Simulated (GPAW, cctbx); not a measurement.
# What do these deviations say about the bonding?

FeSi, P2_13 (no. 198), a = 4.4649 Å, b = 4.4649 Å, c = 4.4649 Å, α = 90.00°, β = 90.00°, γ = 90.00°.

```csv
atom,mult.,x,y,z
Fe1,4,0.1375,0.1375,0.1375
Si1,4,0.8416,0.8416,0.8416
```

The start was typed in with rough parameters and relaxed.

Absolute values of the static structure factors of the conventional cell from DFT (PBE, GPAW) against free spherical atoms, in electrons:

```
hkl  d (Å)  free atoms  crystal
011  3.157       23.11    23.54
111  2.578       31.01    31.23
020  2.232       27.03    27.01
012  1.997       29.20    29.21
021  1.997       81.93    81.69
121  1.823       48.33    47.97
022  1.579        6.90     6.96
122  1.488       17.07    16.88
013  1.412       13.71    13.72
031  1.412       17.89    17.80
```

**Question.** Which way does charge move, and which reflections show it best?

Project each element's phase sum on the total phase. |F| rises if density moves to atoms that scatter in phase and falls if it moves to atoms that scatter against it; the rule is for low angles, since changes of shape take over beyond. Where all elements are in phase the terms compete, and the compactness of the donor's and the acceptor's density matters too.

| hkl | Fe in phase | Si in phase | change (e) | (%) |
| --- | --- | --- | --- | --- |
| 011 | +2.0 | -1.8 | +0.43 | +1.9 |
| 111 | +1.7 | -0.4 | +0.22 | +0.7 |
| 020 | +0.6 | +1.6 | -0.01 | -0.1 |
| 012 | +2.6 | -2.0 | +0.01 | 0.0 |
| 021 | +3.0 | +3.1 | -0.24 | -0.3 |
| 121 | +1.9 | +1.7 | -0.36 | -0.7 |
| 022 | +0.1 | +0.7 | +0.06 | +0.9 |
| 122 | +0.5 | +1.3 | -0.19 | -1.1 |

Low-angle reflections that set elements apart and change by more than 0.05 e: 011 and 111 (012 hardly moves and tells little). The signs fit a gain of density on Fe and a loss on Si. The best witness is 011, +1.9 %, where Fe enters with +2.0. The real-space density agrees: Voronoi charges Fe -0.14, Si +0.14 e. The shortest bond, Fe–Si, has Δρ = +0.07 e/Å³ at its midpoint.

Wall times of the underlying runs (FeSi), on shared hosts:

| program | run | level | atoms | k-mesh | cutoff | hardware | wall time |
| --- | --- | --- | --- | --- | --- | --- | --- |
| GPAW | relaxation | PBE, spin-polarised | 8 | 5×5×5 | 570 eV | 4 MPI ranks of Arm Neoverse V1 | 2.8 min |
| GPAW | SCF and density | PBE, spin-polarised | 8 | 5×5×5 | 450 eV | 4 MPI ranks of Arm Neoverse V1 | 50 s |
| cctbx | structure factors | – | – | – | – | 1 thread of Arm Neoverse V1 | 0.42 s |

Each time is that of one step. Some steps read the files of earlier runs, which need not all be listed here.

[Outputs are excerpts: Python notices, other lines and further rows are left out; steps that failed or that the build refused (PBEsol, TPSS) are not shown.]

[Logs are printed without paths, hosts, clocks, repeated set-up lines and the standing remarks that a program may print on its own settings, such as how far it seeks lower states.]
